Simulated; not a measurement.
# Quasi-harmonic thermodynamics of YC (hypothetical, Fm-3m), part 2 of 4

How much does YC (hypothetical) expand with temperature? The crystal structure is hypothetical: it was made by swapping elements on a known structure type.

DFT PBEsol, scalar-relativistic, plane waves, PAW.

So far. Step 2 (Probe on a coarse mesh): The start is under -4.2 GPa at this level and looks like a metal on this mesh. Step 4 (Relaxing to small residual forces and stress): The residual pressure is -0.0059 GPa, small enough for phonons.

## (5) The quasi-harmonic study, q-mesh 2×2×2

The study relaxes the crystal at several strains, solves the phonons on some of them and minimises the free energy at each temperature (static energy, vibrations, the electrons in a metal, and PV under a set pressure); the q-mesh sets how far the force constants reach.

input.yaml

```yaml
crystal:
  lattice:
    - [0.0, 2.5163843632, 2.5163843632]
    - [2.5163843632, 0.0, 2.5163843632]
    - [2.5163843632, 2.5163843632, 0.0]
  atoms:
    - { symbol: "Y", position: [0.0, 0.0, 0.0] }
    - { symbol: C, position: [0.5, 0.5, 0.5] }
kpoints:
  mp_grid: { grid: [16, 16, 16] }
hamiltonian:
  xc: pbesol
scf:
  occupations: { method: methfessel_paxton, width: 0.15 }
output:
  eigenvalues: true
phonons:
  method: dfpt
  qmesh: [2, 2, 2]
  temperatures: { t_max: 1200.0, t_step: 50 }
  thermal_expansion: {}
```

The run is started by

```
dft run input.yaml --threads 4 --pin off --max-ram 8192MiB --backend cpu --events-out ev --progress --plain --runs-dir out
```

Numbers of over 12 decimals in the logs are rounded to 6 here.

The program printed:

```text
[...]
Crystal: 2 atoms, lattice volume = 31.868 Å³
Basis set: ecut = 487.2 eV, 749 PW (Γ), exchange–correlation on 54×54×54 points (8 copies of the dense FFT grid, shifted against one another)
Bands: 12, of which v1, the nominal top of the filled ones, is band 8 counted from 1 (7 counted from 0)
Symmetry: 48 space group operations
[...]
k-points: 145 of 4096
[...]
SCF iter   1: F=—  HF=-4041.780781 eV  |F-HF|=—  |Δ(HF+E_count)|=         —  Δρ=8.08e-3  dr2=2.71e-2  ethr=1.77e-3  ⟨swp⟩=5.1  Hψ=8875  notcnv=0
[...]
SCF iter   7: F=-4041.773722 eV  HF=-4041.773722 eV  |F-HF|=0.00e0  |Δ(HF+E_count)|=  4.67e-10  S|Δr|=    0.00e0  Δρ=1.04e-7  dr2=1.41e-12  ethr=1.00e-12  ⟨swp⟩=4.5  Hψ=8232  notcnv=0
SCF 1 converged in 7 iterations: F = -4041.773722 eV  dr2 = 1.41e-12
[...]
relax step   1: F+E_penalty+E_count = -4041.77372189 eV  Δ(F+E_penalty+E_count) = +0.000e0 eV  max|allowed force component| = 1.972e-29 eV/Å  Δτ_max = 0.0000 Å  (7 SCF iters, accepted)
SCF converged after 7 iterations
[...]
Free energy (F): -4041.773722 eV
[...]
Internal energy: -4041.774294 eV  (E = F + TS)
E sigma→0 (E₀):  -4041.773865 eV
Entropy (-TS):   0.000572 eV (0.286 meV/atom)
Fermi energy:    10.384442 eV
[...]
--- Stress (GPa, compression-positive) ---
       -0.000440      -0.000000      -0.000000
        0.000000      -0.000440      -0.000000
        0.000000      -0.000000      -0.000440
  P = ⅓ Tr σ = -0.0004 GPa (-0.004 kbar)
--- Band table (eV; the first three rows and the last of 145) ---
  k-point 0: bands = [... 4 lower, 0.9078, 12.0041, 12.0041, 12.0041, 13.7450, 13.7450, 13.7450, 15.4954]
  k-point 1: bands = [... 4 lower, 0.9833, 11.6623, 11.7839, 11.7839, 13.8602, 13.8602, 13.8737, 15.7654]
  k-point 2: bands = [... 4 lower, 1.2006, 10.9147, 11.2990, 11.2990, 14.0844, 14.1455, 14.1455, 16.4524]
  k-point 144: bands = [... 4 lower, 2.3906, 9.3776, 9.7169, 9.7169, 15.1064, 15.1064, 18.3098, 18.7732]
── thermal expansion: 3 new cells, 3 in all ──
thermal expansion: relaxation of cell 2
thermal expansion: relaxation of cell 3
── thermal expansion: 2 new cells, 5 in all ──
thermal expansion: relaxation of cell 4
thermal expansion: lower-state search of cell 4
thermal expansion: electrons of cell 4
thermal expansion: phonons of cell 4
thermal expansion: relaxation of cell 5
thermal expansion: electrons of cell 1
thermal expansion: electrons of cell 2
thermal expansion: electrons of cell 3
thermal expansion: electrons of cell 5
thermal expansion: phonons of cell 5
── thermal expansion: 5 new cells, 10 in all ──
thermal expansion: relaxation of cell 6
thermal expansion: relaxation of cell 7
thermal expansion: relaxation of cell 8
thermal expansion: relaxation of cell 9
thermal expansion: relaxation of cell 10
thermal expansion: electrons of cell 6
thermal expansion: electrons of cell 7
thermal expansion: electrons of cell 8
thermal expansion: electrons of cell 9
thermal expansion: electrons of cell 10
thermal expansion: phonons of cell 6
thermal expansion: phonons of cell 7
--- Relaxed structure (1 steps of the walk, 1 accepted, 0 SCFs on fresh bases) ---
  F+E_penalty+E_count = -4041.77372189 eV   max|allowed force component| = 1.972e-29 eV/Å
  atoms:
    - { symbol: Y, position: [0.0, 0.0, 0.0] }
    - { symbol: C, position: [0.500000, 0.500000, 0.500000] }
--- Thermal expansion: 10 cells in 3 rounds, 0 GPa ---
  no lower state was reached at cell 4; its state was not examined: fill_not_monotonic
  without vibrations: a 3.55870, b 3.55870, c 3.55870 Å, V 31.8684 Å³, B 133.26 GPa
  at 0 K: a 3.56482, b 3.56482, c 3.56482 Å, V 32.0330 Å³, B 130.43 GPa
  zero-point expansion: a +0.172, b +0.172, c +0.172, V +0.517 %
      T/K        a/Å        b/Å        c/Å       V/Å³ | expansion of a, b, c, V (1e-6/K)   | that of V in the mean from 25 °C | C_P, C_V (J/mol K of the cell) | B_T, B_S (GPa)
     0.00    3.56482    3.56482    3.56482    32.0330 |    0.00    0.00    0.00    0.00 |   13.88 |     0.000     0.000 |   130.43   130.43
   150.00    3.56603    3.56603    3.56603    32.0656 |    5.40    5.40    5.40   16.19 |   21.11 |    31.663    31.565 |   129.10   129.50
   298.15    3.56975    3.56975    3.56975    32.1661 |    8.15    8.15    8.15   24.45 |       - |    45.041    44.606 |   126.04   127.27
   400.00    3.57287    3.57287    3.57287    32.2506 |    8.95    8.95    8.95   26.86 |   25.79 |    48.377    47.683 |   123.74   125.54
   550.00    3.57790    3.57790    3.57790    32.3869 |    9.74    9.74    9.74   29.23 |   27.25 |    51.097    49.996 |   120.22   122.87
   700.00    3.58331    3.58331    3.58331    32.5340 |   10.39   10.39   10.39   31.17 |   28.46 |    52.945    51.392 |   116.61   120.13
   850.00    3.58907    3.58907    3.58907    32.6911 |   11.02   11.02   11.02   33.05 |   29.57 |    54.527    52.464 |   112.90   117.34
  1000.00    3.59517    3.59517    3.59517    32.8583 |   11.66   11.66   11.66   34.99 |   30.66 |    56.049    53.407 |   109.09   114.49
  1150.00    3.60165    3.60165    3.60165    33.0362 |   12.36   12.36   12.36   37.07 |   31.75 |    57.588    54.282 |   105.19   111.60
  1200.00    3.60390    3.60390    3.60390    33.0981 |   12.60   12.60   12.60   37.80 |   32.13 |    58.110    54.561 |   103.87   110.62
  the static fit leaves 0.000 meV an atom of the energies and, of the stresses, 0.000 GPa of each cell's largest along a strain (root mean squares over the cells), whose Pulay part it has at -0.011 GPa
  vibrations' free energy: its fit passes through its cells
  the electrons' free energy at temperature is in it; its fit leaves 0.0012 meV an atom at the most
  free energies summed between the sampled wave vectors
  estimated error of the fitted expansion in any direction: up to 0.033e-6/K, at 1200 K, with few degrees of freedom (an estimate, not a bound: it was exceeded on models of known expansion)
  by sums over the sampled wave vectors an expansion of the volume parts by up to 3.94e-6/K
  by a static energy of one degree less an expansion of the volume parts by up to 0.03e-6/K
```

Elapsed: 5.1 min, on 4 threads of Arm Neoverse V2, shared host; peak memory 1.4 GiB.

This step gave:

```yaml
pressure: -4.40e-4 GPa
volume_expansion_coefficient_at_298_k: 24.45 1e-6/K
c_p_at_298_k: 22.52 J/mol-atom/K
entropy_at_298_k: 24.42 J/mol-atom/K
isothermal_bulk_modulus_at_298_k: 126.0 GPa
grueneisen_parameter_at_298_k: 1.338
volume_at_298_k: 16.08 Å³/atom
principal_linear_expansion_coefficients_at_298_k: 8.151, 8.151, 8.151 1e-6/K
```

Strained cells of the study; zero-point energy where phonons were solved; the pressures are stresses at a fixed cutoff and can carry an offset from the finite basis. Expansion cells, by row:

| cell | \|a\| (Å) | \|b\| (Å) | \|c\| (Å) | V (Å³/atom) | E - E_lowest (meV/atom) | pressure, compression positive (GPa) | gap (eV) | zero-point energy (meV/atom) |
| --- | --- | --- | --- | --- | --- | --- | --- | --- |
| 1 | 3.559 | 3.559 | 3.559 | 15.93 | 0 | -0.011 | - | - |
| 2 | 3.587 | 3.587 | 3.587 | 16.32 | 3.727 | -3.046 | - | - |
| 3 | 3.53 | 3.53 | 3.53 | 15.56 | 3.848 | 3.332 | - | - |
| 4 | 3.559 | 3.559 | 3.559 | 15.94 | 0 | -0.036 | - | 47.89 |
| 5 | 3.577 | 3.577 | 3.577 | 16.18 | 1.507 | -1.969 | - | 46.88 |
| 6 | 3.597 | 3.597 | 3.597 | 16.45 | 6.639 | -4.008 | - | 45.71 |
| 7 | 3.616 | 3.616 | 3.616 | 16.72 | 14.72 | -5.804 | - | 44.59 |
| 8 | 3.524 | 3.524 | 3.524 | 15.47 | 5.977 | 4.196 | - | - |
| 9 | 3.541 | 3.541 | 3.541 | 15.7 | 1.46 | 2.017 | - | - |
| 10 | 3.645 | 3.645 | 3.645 | 17.12 | 32.49 | -8.277 | - | - |

Quasi-harmonic; a, b, c are the run's own cell vectors. Expansion, by row:

| T (K) | a (Å) | b (Å) | c (Å) | alpha (deg) | beta (deg) | gamma (deg) | cell volume (Å³/cell) | alpha_a (1e-6/K) | alpha_b (1e-6/K) | alpha_c (1e-6/K) | alpha_V (1e-6/K) | C_P (J/mol-atom/K) | C_V (J/mol-atom/K) | S (J/mol-atom/K) | B_T (GPa) | B_S (GPa) | Grueneisen | extrapolation | fit error (1e-6/K) |
| --- | --- | --- | --- | --- | --- | --- | --- | --- | --- | --- | --- | --- | --- | --- | --- | --- | --- | --- | --- |
| 0 | 3.565 | 3.565 | 3.565 | 60 | 60 | 60 | 32.03 | 0 | 0 | 0 | 0 | 0 | 0 | 0 | 130.4 | 130.4 | - | 0 | 0 |
| 50 | 3.565 | 3.565 | 3.565 | 60 | 60 | 60 | 32.03 | 0.88 | 0.88 | 0.88 | 2.64 | 3.195 | 3.195 | 1.176 | 130.4 | 130.4 | 1.04 | 0 | 0 |
| 100 | 3.565 | 3.565 | 3.565 | 60 | 60 | 60 | 32.04 | 3.35 | 3.35 | 3.35 | 10.05 | 10.46 | 10.45 | 5.667 | 129.9 | 130.1 | 1.205 | 0 | 0 |
| 150 | 3.566 | 3.566 | 3.566 | 60 | 60 | 60 | 32.07 | 5.4 | 5.4 | 5.4 | 16.19 | 15.83 | 15.78 | 11 | 129.1 | 129.5 | 1.279 | 0 | 0 |
| 200 | 3.567 | 3.567 | 3.567 | 60 | 60 | 60 | 32.09 | 6.72 | 6.72 | 6.72 | 20.17 | 19.16 | 19.06 | 16.05 | 128.1 | 128.8 | 1.311 | 0 | 0 |
| 250 | 3.568 | 3.568 | 3.568 | 60 | 60 | 60 | 32.13 | 7.58 | 7.58 | 7.58 | 22.74 | 21.22 | 21.06 | 20.57 | 127.1 | 128.1 | 1.328 | 0 | 0.01 |
| 298.1 | 3.57 | 3.57 | 3.57 | 60 | 60 | 60 | 32.17 | 8.15 | 8.15 | 8.15 | 24.45 | 22.52 | 22.3 | 24.42 | 126 | 127.3 | 1.338 | 0 | 0.01 |
| 300 | 3.57 | 3.57 | 3.57 | 60 | 60 | 60 | 32.17 | 8.17 | 8.17 | 8.17 | 24.51 | 22.56 | 22.34 | 24.56 | 126 | 127.2 | 1.339 | 0 | 0.01 |
| 350 | 3.571 | 3.571 | 3.571 | 60 | 60 | 60 | 32.21 | 8.61 | 8.61 | 8.61 | 25.82 | 23.5 | 23.21 | 28.11 | 124.9 | 126.4 | 1.347 | 0 | 0.01 |
| 400 | 3.573 | 3.573 | 3.573 | 60 | 60 | 60 | 32.25 | 8.95 | 8.95 | 8.95 | 26.86 | 24.19 | 23.84 | 31.3 | 123.7 | 125.5 | 1.354 | 0 | 0.01 |
| 450 | 3.575 | 3.575 | 3.575 | 60 | 60 | 60 | 32.29 | 9.25 | 9.25 | 9.25 | 27.74 | 24.73 | 24.32 | 34.18 | 122.6 | 124.7 | 1.36 | 0 | 0.01 |
| 500 | 3.576 | 3.576 | 3.576 | 60 | 60 | 60 | 32.34 | 9.51 | 9.51 | 9.51 | 28.52 | 25.17 | 24.69 | 36.81 | 121.4 | 123.8 | 1.365 | 0 | 0.01 |
| 550 | 3.578 | 3.578 | 3.578 | 60 | 60 | 60 | 32.39 | 9.74 | 9.74 | 9.74 | 29.23 | 25.55 | 25 | 39.23 | 120.2 | 122.9 | 1.371 | 0 | 0.01 |
| 600 | 3.58 | 3.58 | 3.58 | 60 | 60 | 60 | 32.43 | 9.97 | 9.97 | 9.97 | 29.9 | 25.88 | 25.26 | 41.47 | 119 | 122 | 1.376 | 0 | 0.01 |
| 650 | 3.581 | 3.581 | 3.581 | 60 | 60 | 60 | 32.48 | 10.18 | 10.18 | 10.18 | 30.54 | 26.19 | 25.49 | 43.55 | 117.8 | 121 | 1.381 | 0 | 0.01 |
| 700 | 3.583 | 3.583 | 3.583 | 60 | 60 | 60 | 32.53 | 10.39 | 10.39 | 10.39 | 31.17 | 26.47 | 25.7 | 45.5 | 116.6 | 120.1 | 1.386 | 0 | 0.01 |
| 750 | 3.585 | 3.585 | 3.585 | 60 | 60 | 60 | 32.59 | 10.6 | 10.6 | 10.6 | 31.8 | 26.74 | 25.89 | 47.34 | 115.4 | 119.2 | 1.391 | 0 | 0.01 |
| 800 | 3.587 | 3.587 | 3.587 | 60 | 60 | 60 | 32.64 | 10.81 | 10.81 | 10.81 | 32.42 | 27.01 | 26.06 | 49.07 | 114.1 | 118.3 | 1.395 | 0 | 0.01 |
| 850 | 3.589 | 3.589 | 3.589 | 60 | 60 | 60 | 32.69 | 11.02 | 11.02 | 11.02 | 33.05 | 27.26 | 26.23 | 50.72 | 112.9 | 117.3 | 1.4 | 0 | 0.02 |
| 900 | 3.591 | 3.591 | 3.591 | 60 | 60 | 60 | 32.75 | 11.23 | 11.23 | 11.23 | 33.68 | 27.52 | 26.39 | 52.28 | 111.6 | 116.4 | 1.405 | 0 | 0.02 |
| 950 | 3.593 | 3.593 | 3.593 | 60 | 60 | 60 | 32.8 | 11.44 | 11.44 | 11.44 | 34.33 | 27.77 | 26.55 | 53.77 | 110.4 | 115.5 | 1.41 | 0 | 0.02 |
| 1000 | 3.595 | 3.595 | 3.595 | 60 | 60 | 60 | 32.86 | 11.66 | 11.66 | 11.66 | 34.99 | 28.02 | 26.7 | 55.21 | 109.1 | 114.5 | 1.414 | 0 | 0.02 |
| 1050 | 3.597 | 3.597 | 3.597 | 60 | 60 | 60 | 32.92 | 11.89 | 11.89 | 11.89 | 35.66 | 28.28 | 26.85 | 56.58 | 107.8 | 113.5 | 1.419 | 0 | 0.02 |
| 1100 | 3.599 | 3.599 | 3.599 | 60 | 60 | 60 | 32.98 | 12.12 | 12.12 | 12.12 | 36.36 | 28.54 | 27 | 57.9 | 106.5 | 112.6 | 1.424 | 0 | 0.02 |
| 1150 | 3.602 | 3.602 | 3.602 | 60 | 60 | 60 | 33.04 | 12.36 | 12.36 | 12.36 | 37.07 | 28.79 | 27.14 | 59.17 | 105.2 | 111.6 | 1.429 | 0 | 0.02 |
| 1200 | 3.604 | 3.604 | 3.604 | 60 | 60 | 60 | 33.1 | 12.6 | 12.6 | 12.6 | 37.8 | 29.05 | 27.28 | 60.41 | 103.9 | 110.6 | 1.434 | 0 | 0.03 |

Expansion coefficient against temperature; values in 1e-6/K:

| temperature (K) | volume | principal 1 |
| --- | --- | --- |
| 0 | 0 | 0 |
| 50 | 2.64 | 0.88 |
| 100 | 10.1 | 3.35 |
| 200 | 20.2 | 6.72 |
| 250 | 22.7 | 7.58 |
| 298 | 24.4 | 8.15 |
| 300 | 24.5 | 8.17 |
| 350 | 25.8 | 8.61 |
| 450 | 27.7 | 9.25 |
| 500 | 28.5 | 9.51 |
| 550 | 29.2 | 9.74 |
| 600 | 29.9 | 9.97 |
| 650 | 30.5 | 10.2 |
| 700 | 31.2 | 10.4 |
| 800 | 32.4 | 10.8 |
| 850 | 33.0 | 11.0 |
| 900 | 33.7 | 11.2 |
| 950 | 34.3 | 11.4 |
| 1000 | 35.0 | 11.7 |
| 1100 | 36.4 | 12.1 |
| 1150 | 37.1 | 12.4 |
| 1200 | 37.8 | 12.6 |

At 298 K the volume expansion is 24.5 × 10⁻⁶/K and B_T is 126 GPa. The q-mesh is coarse, so this is a first estimate. The program raised the cutoff to 487.2 eV by itself: with no cutoff typed, the study takes about 1.16 times the default for its relaxations and scales it with the volume for the phonons.

[end of part 2 of 4]

[Logs are printed without paths, hosts, clocks, repeated set-up lines and the standing remarks that a program may print on its own settings, such as how far it seeks lower states.]

[Hosts, paths, dates, database ids (printed as entryN), source tags and the programs' standing remarks are cut or masked in the printed files.]

[A step with changed settings may run another functional than the one named; its input shows which.]
